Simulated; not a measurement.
**A ladder of settings on Zr2CO2 MXene, 4 layers (80 atoms)**

Aim: see how far forces, energy and gap of Zr2CO2 MXene, 4 layers (80 atoms) move when the settings change, and what each change costs. A setting counts as converged where the r.m.s. difference of forces stays under 1 % of the r.m.s. force.

Main program and level: unnamed code; Kohn-Sham DFT, PBE+D4, PAW (set soft_2), plane waves.

## (1) Set-up

The cell holds 80 atoms: 16 C, 32 Zr and 32 O. Its edges and angles: a = 6.752 Å, b = 6.752 Å, c = 40.780 Å, α = 90.0°, β = 90.0°, γ = 120.0°. It derives from Zr2CO2 (Zr2CO2 MXene). 4 layers of Zr2CO2 MXene (a = 3.31 Å), 2 x 2 cells, biaxial strain +2 %, every second layer slid by 0.333 of a1 + 2 a2; facing planes 2.84, 2.72, 2.82 Å apart; 14 Å of vacuum. Regions: layer 1, 20 atoms (4 C, 8 Zr and 8 O); layer 2, 20 atoms (4 C, 8 Zr and 8 O); layer 3, 20 atoms (4 C, 8 Zr and 8 O); layer 4, 20 atoms (4 C, 8 Zr and 8 O). Vacuum lies along c.

Before any run, some limits are plain. The cell is under 6 Å thick along two periodic directions, so every atom has periodic images of itself close by, which move with it.

## (2) Plane-wave single point

This run is the reference for what follows, at a cutoff of 420 eV.

input.yaml reads:

```yaml
crystal:
  lattice:
    - [6.7524, 0.0, 0.0]
    - [-3.3762, 5.84775, 0.0]
    - [0.0, 0.0, 40.78]
  atoms:
    - { symbol: C, position: [0.00404, 0.00017, 0.22835] }
    - { symbol: Zr, position: [0.16704, 0.33497, 0.26193] }
    - { symbol: Zr, position: [0.33202, 0.1635, 0.19448] }
    - { symbol: O, position: [0.33551, 0.16654, 0.28419] }
    - { symbol: O, position: [0.16881, 0.33586, 0.17151] }
    - { symbol: C, position: [0.00351, 0.50165, 0.2282] }
    - { symbol: Zr, position: [0.16715, 0.83519, 0.26144] }
    - { symbol: Zr, position: [0.33121, 0.66489, 0.19415] }
    - { symbol: O, position: [0.33593, 0.66698, 0.28433] }
    - { symbol: O, position: [0.16337, 0.83428, 0.17136] }
    - { symbol: C, position: [0.49751, 0.99558, 0.2283] }
    - { symbol: Zr, position: [0.6677, 0.33459, 0.26154] }
    - { symbol: Zr, position: [0.83174, 0.16714, 0.19407] }
    - { symbol: O, position: [0.83438, 0.1682, 0.28441] }
    - { symbol: O, position: [0.66602, 0.33446, 0.17153] }
    - { symbol: C, position: [0.49717, 0.49893, 0.22794] }
    - { symbol: Zr, position: [0.66697, 0.83423, 0.26152] }
    - { symbol: Zr, position: [0.83586, 0.66864, 0.19466] }
    - { symbol: O, position: [0.83563, 0.66683, 0.28463] }
    - { symbol: O, position: [0.66606, 0.83417, 0.17211] }
    - { symbol: C, position: [0.16599, 0.33439, 0.41044] }
    - { symbol: Zr, position: [0.33322, 0.66542, 0.44427] }
    - { symbol: Zr, position: [0.50499, 0.50208, 0.37657] }
    - { symbol: O, position: [0.49777, 0.49861, 0.46665] }
    - { symbol: O, position: [0.33488, 0.66765, 0.35418] }
    - { symbol: C, position: [0.16912, 0.83649, 0.41034] }
    - { symbol: Zr, position: [0.33487, 0.16828, 0.44432] }
    - { symbol: Zr, position: [0.49906, 3.0e-05, 0.37668] }
    - { symbol: O, position: [0.50046, 0.0016, 0.4668] }
    - { symbol: O, position: [0.3321, 0.16482, 0.35355] }
    - { symbol: C, position: [0.66777, 0.33457, 0.41046] }
    - { symbol: Zr, position: [0.83189, 0.6645, 0.44395] }
    - { symbol: Zr, position: [0.00231, 0.49905, 0.37638] }
    - { symbol: O, position: [0.0014, 0.50298, 0.46664] }
    - { symbol: O, position: [0.8319, 0.66599, 0.35389] }
    - { symbol: C, position: [0.66632, 0.83347, 0.4104] }
    - { symbol: Zr, position: [0.83351, 0.16744, 0.44408] }
    - { symbol: Zr, position: [0.99968, 0.00104, 0.37694] }
    - { symbol: O, position: [0.00213, 0.00164, 0.46707] }
    - { symbol: O, position: [0.83154, 0.16179, 0.35393] }
    - { symbol: C, position: [0.99981, 0.00213, 0.59003] }
    - { symbol: Zr, position: [0.16633, 0.33536, 0.62304] }
    - { symbol: Zr, position: [0.33231, 0.16612, 0.55683] }
    - { symbol: O, position: [0.3352, 0.16705, 0.64627] }
    - { symbol: O, position: [0.16737, 0.33307, 0.53344] }
    - { symbol: C, position: [0.99978, 0.5004, 0.58992] }
    - { symbol: Zr, position: [0.16479, 0.8338, 0.62335] }
    - { symbol: Zr, position: [0.33586, 0.66663, 0.55621] }
    - { symbol: O, position: [0.33681, 0.66889, 0.64645] }
    - { symbol: O, position: [0.16558, 0.83403, 0.53344] }
    - { symbol: C, position: [0.50258, 0.00105, 0.58997] }
    - { symbol: Zr, position: [0.66503, 0.33369, 0.62305] }
    - { symbol: Zr, position: [0.83208, 0.16468, 0.5566] }
    - { symbol: O, position: [0.83558, 0.16935, 0.64616] }
    - { symbol: O, position: [0.66712, 0.33436, 0.53345] }
    - { symbol: C, position: [0.50152, 0.50295, 0.5899] }
    - { symbol: Zr, position: [0.66344, 0.82998, 0.62355] }
    - { symbol: Zr, position: [0.83071, 0.66557, 0.5564] }
    - { symbol: O, position: [0.83484, 0.66636, 0.64631] }
    - { symbol: O, position: [0.66822, 0.83158, 0.53343] }
    - { symbol: C, position: [0.16745, 0.33622, 0.77226] }
    - { symbol: Zr, position: [0.33213, 0.66539, 0.80531] }
    - { symbol: Zr, position: [0.50275, 0.50396, 0.73857] }
    - { symbol: O, position: [0.50024, 0.49855, 0.82844] }
    - { symbol: O, position: [0.33166, 0.66736, 0.71563] }
    - { symbol: C, position: [0.16723, 0.83144, 0.77171] }
    - { symbol: Zr, position: [0.33325, 0.1654, 0.80581] }
    - { symbol: Zr, position: [0.50025, 0.00085, 0.73901] }
    - { symbol: O, position: [0.50347, 0.0016, 0.82777] }
    - { symbol: O, position: [0.33245, 0.1634, 0.71549] }
    - { symbol: C, position: [0.66784, 0.33524, 0.77208] }
    - { symbol: Zr, position: [0.83275, 0.66953, 0.80525] }
    - { symbol: Zr, position: [0.99857, 0.4995, 0.73818] }
    - { symbol: O, position: [0.99886, 0.49935, 0.82803] }
    - { symbol: O, position: [0.8321, 0.6649, 0.71491] }
    - { symbol: C, position: [0.66912, 0.833, 0.77168] }
    - { symbol: Zr, position: [0.83448, 0.16768, 0.80599] }
    - { symbol: Zr, position: [0.003, 0.00259, 0.73823] }
    - { symbol: O, position: [0.00314, 0.00277, 0.82837] }
    - { symbol: O, position: [0.83331, 0.16641, 0.71548] }
kpoints:
  mp_grid: { grid: [2, 2, 1] }
hamiltonian:
  xc: pbe
  dispersion: d4
scf:
  occupations: { method: fixed }
output:
  forces: true
  populations: true
  dos:
    method: { smearing: { sigma: 0.08 } }
    de: 0.1
    projected:
      site_lists:
        C: [C]
        O: [O]
        Zr: [Zr]
        layer_1: [0, 1, 2, 3, 4, 5, 6, 7, 8, 9, 10, 11, 12, 13, 14, 15, 16, 17, 18, 19]
        layer_2: [20, 21, 22, 23, 24, 25, 26, 27, 28, 29, 30, 31, 32, 33, 34, 35, 36, 37, 38, 39]
        layer_3: [40, 41, 42, 43, 44, 45, 46, 47, 48, 49, 50, 51, 52, 53, 54, 55, 56, 57, 58, 59]
        layer_4: [60, 61, 62, 63, 64, 65, 66, 67, 68, 69, 70, 71, 72, 73, 74, 75, 76, 77, 78, 79]
  eigenvalues: true
  write_density: true
  write_potential: true
  volumetric_format: npy
```

Started as:

```sh
$ dft run input.yaml --threads 4 --pin off --max-ram 8192MiB --backend cpu --events-out ev --progress --plain --runs-dir out
```

Numbers of over 12 decimals in the logs are rounded to 6 here.

The log of the run:

```text
Engine: dft, aarch64-unknown-linux-gnu
Pseudopotentials: kind: paw
Pseudopotential: C, paw, valence charge 4, recommended cutoff 420 eV (normal), C.paw
Pseudopotential: Zr, paw, valence charge 12, recommended cutoff 420 eV (normal), Zr.paw
Pseudopotential: O, paw, valence charge 6, recommended cutoff 420 eV (normal), O.paw
[... 5 lines on functional and potentials left out ...]
Crystal: 80 atoms, lattice volume = 1610.253 Å³
Basis set: ecut = 420 eV, 31517 PW (Γ), exchange–correlation on 96×96×576 points (8 copies of the dense FFT grid, shifted against one another)
Bands: 400, of which v1, the nominal top of the filled ones, is band 320 counted from 1 (319 counted from 0)
Symmetry: 1 space group operations
Space group: P1 (ITA 1), of the structure as read, at distance tolerance 1.2e-4 Å
k-points: 4
[... 7 lines on functional and potentials left out ...]
Initial density: superposition of atomic densities (neutral atoms: chi_scale 0, normalization atom), corrected by the library's trained network
Initial wavefunctions: pseudopotential atomic-orbital guess
Functional: x = pbe(κ = 0.804, μ = 0.219515), c = pbe(β = 0.066725)
SCF iter   1: F=—  HF=-156164.602677 eV  |F-HF|=—  |Δ(HF+E_count)|=         —  Δρ=5.62e-3  dr2=8.73e-1  ethr=1.77e-3  ⟨swp⟩=4.0  Hψ=5254  notcnv=0  defer=284
preconditioner: auto → Resta (q_TF=auto, 2.339 Å⁻¹)  ε∞=4.9  [insulator: Δε(μ)=1.066 eV  Ē_g=9.198 eV  n_scr=384 (ndim 8)  ℏωp=18.1 eV  f_vac=0.320  ε∞_Penn≈4.9  vacuum switching on, ρ_ref=6.1e-3 e/Å³]
SCF iter   2: F=—  HF=-156164.475662 eV  |F-HF|=—  |Δ(HF+E_count)|=   1.27e-1  Δρ=2.30e-3  dr2=7.93e-2  ethr=1.36e-4  ⟨swp⟩=2.0  Hψ=2489  notcnv=0  defer=311
SCF iter   3: F=—  HF=-156164.468446 eV  |F-HF|=—  |Δ(HF+E_count)|=   7.22e-3  Δρ=1.21e-3  dr2=2.95e-2  ethr=1.24e-5  ⟨swp⟩=2.2  Hψ=1958  notcnv=0  defer=311
SCF iter   4: F=—  HF=-156164.471025 eV  |F-HF|=—  |Δ(HF+E_count)|=   2.58e-3  Δρ=1.11e-3  dr2=3.12e-2  ethr=4.61e-6  ⟨swp⟩=2.2  Hψ=2095  notcnv=0  defer=312
SCF iter   5: F=—  HF=-156164.467751 eV  |F-HF|=—  |Δ(HF+E_count)|=   3.27e-3  Δρ=1.88e-4  dr2=7.81e-4  ethr=4.61e-6  ⟨swp⟩=2.0  Hψ=1888  notcnv=0  defer=312
SCF iter   6: F=—  HF=-156164.467807 eV  |F-HF|=—  |Δ(HF+E_count)|=   5.51e-5  Δρ=1.67e-4  dr2=6.65e-4  ethr=1.22e-7  ⟨swp⟩=3.0  Hψ=2491  notcnv=0  defer=284
SCF iter   7: F=—  HF=-156164.467735 eV  |F-HF|=—  |Δ(HF+E_count)|=   7.15e-5  Δρ=5.75e-5  dr2=9.56e-5  ethr=1.04e-7  ⟨swp⟩=2.0  Hψ=1981  notcnv=0  defer=284
SCF iter   8: F=—  HF=-156164.467383 eV  |F-HF|=—  |Δ(HF+E_count)|=   3.52e-4  Δρ=1.54e-5  dr2=7.85e-6  ethr=1.49e-8  ⟨swp⟩=2.0  Hψ=2360  notcnv=0  defer=284
SCF iter   9: F=—  HF=-156164.467384 eV  |F-HF|=—  |Δ(HF+E_count)|=   1.29e-6  Δρ=1.70e-5  dr2=6.97e-6  ethr=1.23e-9  ⟨swp⟩=2.2  Hψ=2082  notcnv=0  defer=284
SCF iter  10: F=—  HF=-156164.467383 eV  |F-HF|=—  |Δ(HF+E_count)|=   8.56e-7  Δρ=6.18e-6  dr2=9.76e-7  ethr=1.09e-9  ⟨swp⟩=2.2  Hψ=2079  notcnv=0  defer=284
SCF iter  11: F=—  HF=-156164.467383 eV  |F-HF|=—  |Δ(HF+E_count)|=   9.66e-8  Δρ=2.81e-6  dr2=1.97e-7  ethr=1.53e-10  ⟨swp⟩=2.5  Hψ=2183  notcnv=0  defer=284
SCF iter  12: F=-156164.467383 eV  HF=-156164.467383 eV  |F-HF|=6.49e-9  |Δ(HF+E_count)|=   1.80e-8  Δρ=9.43e-7  dr2=2.40e-8  ethr=1.56e-11  ⟨swp⟩=20.0  Hψ=13973  notcnv=0
SCF 1 converged in 12 iterations: F = -156164.467383 eV  dr2 = 2.40e-8
  greatest PAW one-centre occupation: 0.995 electrons in one spin orbital (limit 2), on the Zr atom at site 6 (counted from 0), in its partial waves of l = 0
WARN: The output density's exchange-correlation potential varies sharply where the density is thin. Do not read a vacuum level from v_tot or v_xc, or from such a field of the output density. On a cell that repeats whose density bears no net charge and no dipole along the vacuum's axis use v_es (v_loc + v_h of the components); [...]
SCF converged after 12 iterations
Free energy (F): -156164.467383 eV
Harris-Foulkes:  -156164.467383 eV  (|F-HF|=6.49e-9)
Internal energy: -156164.467383 eV  (E = F + TS)
E sigma→0 (E₀):  -156164.467383 eV
Fermi energy:    6.056182 eV
--- Per-component energies (eV) ---
  E_band       = -6780.620917
  E_kinetic    = 17631.474288
  E_local      = -553665.866777  (includes V_loc(G=0)·N_el)
  E_nonlocal   = 4403.883625
  E_hartree    = 269353.719887
  E_xc         = -8330.387730
  E_vxc        = -10108.147728  (∫ρ·V_xc dr)
  E_paw        = -101119.052880  (= ΣΔE_a)
  E_vpaw       = -3749.490676  (= ΣTr[D̂ρ^β])
  E_aug_tail   = 0.078310  (compensation charges beyond the density's cutoff)
  E_ewald      = 215575.582863
  E_disp       = -13.898969  (pairwise vdW)
  E_smearing   = -0.000000  (= −TS)
  E_closure    = -0.000000  (closes the sum)
  Σ components = -156164.467383   (vs F -156164.467383, Δ=0.00e0)
--- Forces (eV/Å), atoms counted from 1 ---
  atom   1  C     -0.22835899    -0.05460550    -0.19784018
  atom   2  Zr     0.16060545     0.01347821     0.56271692
  atom   3  Zr    -0.11525885     0.36633994    -0.64921768
  atom   4  O     -0.04132284     0.09689526    -0.70294513
  atom   5  O     -0.12852471    -0.22629803     0.62916774
  atom   6  C     -0.23368613    -0.14393677    -0.19770229
  atom   7  Zr     0.08637382    -0.05363047     0.85791700
  atom   8  Zr     0.19183622    -0.04898235    -0.49002166
  atom   9  O     -0.02247834    -0.00957825    -0.69351065
  atom  10  O      0.16214439    -0.06026402     0.61007852
  atom  11  C      0.11792023     0.37192222    -0.27270353
  atom  12  Zr    -0.08439730     0.02273269     0.77750818
  atom  13  Zr     0.06451769     0.03357531    -0.59525470
  atom  14  O     -0.02789120    -0.03671904    -0.82730504
[...]
atom  79  O     -0.08063350    -0.13162421    -0.57857847
  atom  80  O      0.06708816    -0.00326949     0.93852723
  max |Σ_I F_I| component: 4.42e-5 eV/Å
--- Band table (eV) ---
  k-point 0: bands = ["-42.9006", "-42.8813", "-42.8694", "-42.8532", [... 384 levels ...], "10.0662", "10.0719", "10.0728", "10.0864", "10.0972", "10.1022", "10.1085", "10.1150", "10.1204", "10.1246", "10.1299", "10.1769"]
[...]
--- Löwdin populations: 80 sites ---
  site symbol       q [e]
     0      C      4.9246
     1     Zr     10.8075
     2     Zr     10.8013
[...]
79      O      6.6452
  spilling = 0.004092 (of n_electrons = 640.000000)
```

Wall time 3.3 min (4 threads of Arm Neoverse V1, shared host); peak memory 6.5 GiB; 13 min of CPU time.

The column dr2 measures how far the density is from self-consistency, as an energy; F and HF (Harris–Foulkes) agree once it is small.

The program notes that it cut back its work space to fit the memory limit and the exchange-correlation potential is rough where the density is thin.

Read from the output:

| Item | Value |
| --- | --- |
| free energy | -156164.4674 eV |
| free energy per atom | -1952.0558 eV/atom |
| SCF cycles | 12 |
| r.m.s. force component | 0.4165 eV/Å |
| longest force | 1.24 eV/Å |
| Fermi energy | 6.056 eV |
| gap (highest filled to lowest empty level) | 0.8158 eV |
| potential in mid-vacuum, over the Fermi level | 5.417 eV |
| potential 4.5 Å over the upper face | 5.401 eV |
| potential 4.5 Å under the lower face | 5.437 eV |
| spilling of the projection | 0.004092 |

The r.m.s. force component of 0.42 eV/Å sets the scale for the differences below.

## (3) Cutoff 600 eV

The basis is enlarged, to see how much basis error the reference still holds. It goes from 420 to 600 eV.

input.yaml: that of step 2 with these lines changed.

```diff
@@ -18,3 +18,3 @@
   dos:
-    method: { smearing: { sigma: 0.08 } }
+    method: { smearing: { sigma: 0.15 } }
     de: 0.1
@@ -30,4 +30,3 @@
   eigenvalues: true
-  write_density: true
-  write_potential: true
-  volumetric_format: npy
+basis:
+  ecutwfc: "600 eV"
```

The log of the run:

```text
[...]
Crystal: 80 atoms, lattice volume = 1610.253 Å³
Basis set: ecut = 600 eV, 53845 PW (Γ), exchange–correlation on 108×108×720 points (8 copies of the dense FFT grid, shifted against one another)
Bands: 400, of which v1, the nominal top of the filled ones, is band 320 counted from 1 (319 counted from 0)
Symmetry: 1 space group operations
[...]
k-points: 4
[...]
SCF iter   1: F=—  HF=-156164.849669 eV  |F-HF|=—  |Δ(HF+E_count)|=         —  Δρ=5.67e-3  dr2=8.81e-1  ethr=1.77e-3  ⟨swp⟩=4.2  Hψ=5443  notcnv=0  defer=284
[...]
SCF iter  11: F=—  HF=-156164.709834 eV  |F-HF|=—  |Δ(HF+E_count)|=   9.20e-8  Δρ=2.73e-6  dr2=1.94e-7  ethr=1.50e-10  ⟨swp⟩=2.8  Hψ=2182  notcnv=0  defer=284
SCF iter  12: F=-156164.709834 eV  HF=-156164.709834 eV  |F-HF|=8.73e-9  |Δ(HF+E_count)|=   1.51e-8  Δρ=9.55e-7  dr2=2.63e-8  ethr=1.56e-11  ⟨swp⟩=15.8  Hψ=8188  notcnv=0
SCF 1 converged in 12 iterations: F = -156164.709834 eV  dr2 = 2.63e-8
[...]
SCF converged after 12 iterations
the last check of whether an eigenvalue changes by more than its tolerance under the output density was not made (no_room)
Free energy (F): -156164.709834 eV
[...]
Internal energy: -156164.709834 eV  (E = F + TS)
E sigma→0 (E₀):  -156164.709834 eV
Fermi energy:    6.056540 eV
[...]
Σ components = -156164.709834   (vs F -156164.709834, Δ=0.00e0)
--- Forces (eV/Å), atoms counted from 1 ---
  atom   1  C     -0.22836814    -0.05448728    -0.19795262
  atom   2  Zr     0.16038091     0.01367715     0.56408996
  atom   3  Zr    -0.11512783     0.36594886    -0.65041672
  atom   4  O     -0.04106842     0.09672602    -0.70333404
[...]
atom  80  O      0.06720335    -0.00309843     0.93897079
  max |Σ_I F_I| component: 2.82e-5 eV/Å
--- Band table (eV) ---
[...]
--- Löwdin populations: 80 sites ---
  site symbol       q [e]
     0      C      4.9244
     1     Zr     10.8078
     2     Zr     10.8015
[...]
79      O      6.6447
  spilling = 0.004110 (of n_electrons = 640.000000)
```

It took 5.6 min on 4 threads; peak memory 6.8 GiB; 21 min of CPU time.

Forces differ from the reference by 0.52 meV/Å r.m.s., 0.13 % of their size, well within a tolerance of 1 %; the energy by -3.0 meV/atom. It took 5.6 min and 12 cycles; the reference's time can't be set against it, since the two runs asked for unlike analyses.

(Part 1 of 3 ends here.)

[Logs are printed without paths, hosts, clocks, repeated set-up lines and the standing remarks that a program may print on its own settings, such as how far it seeks lower states.]

[Hosts, paths, dates, database ids (printed as entryN), source tags and the programs' standing remarks are cut or masked in the printed files.]
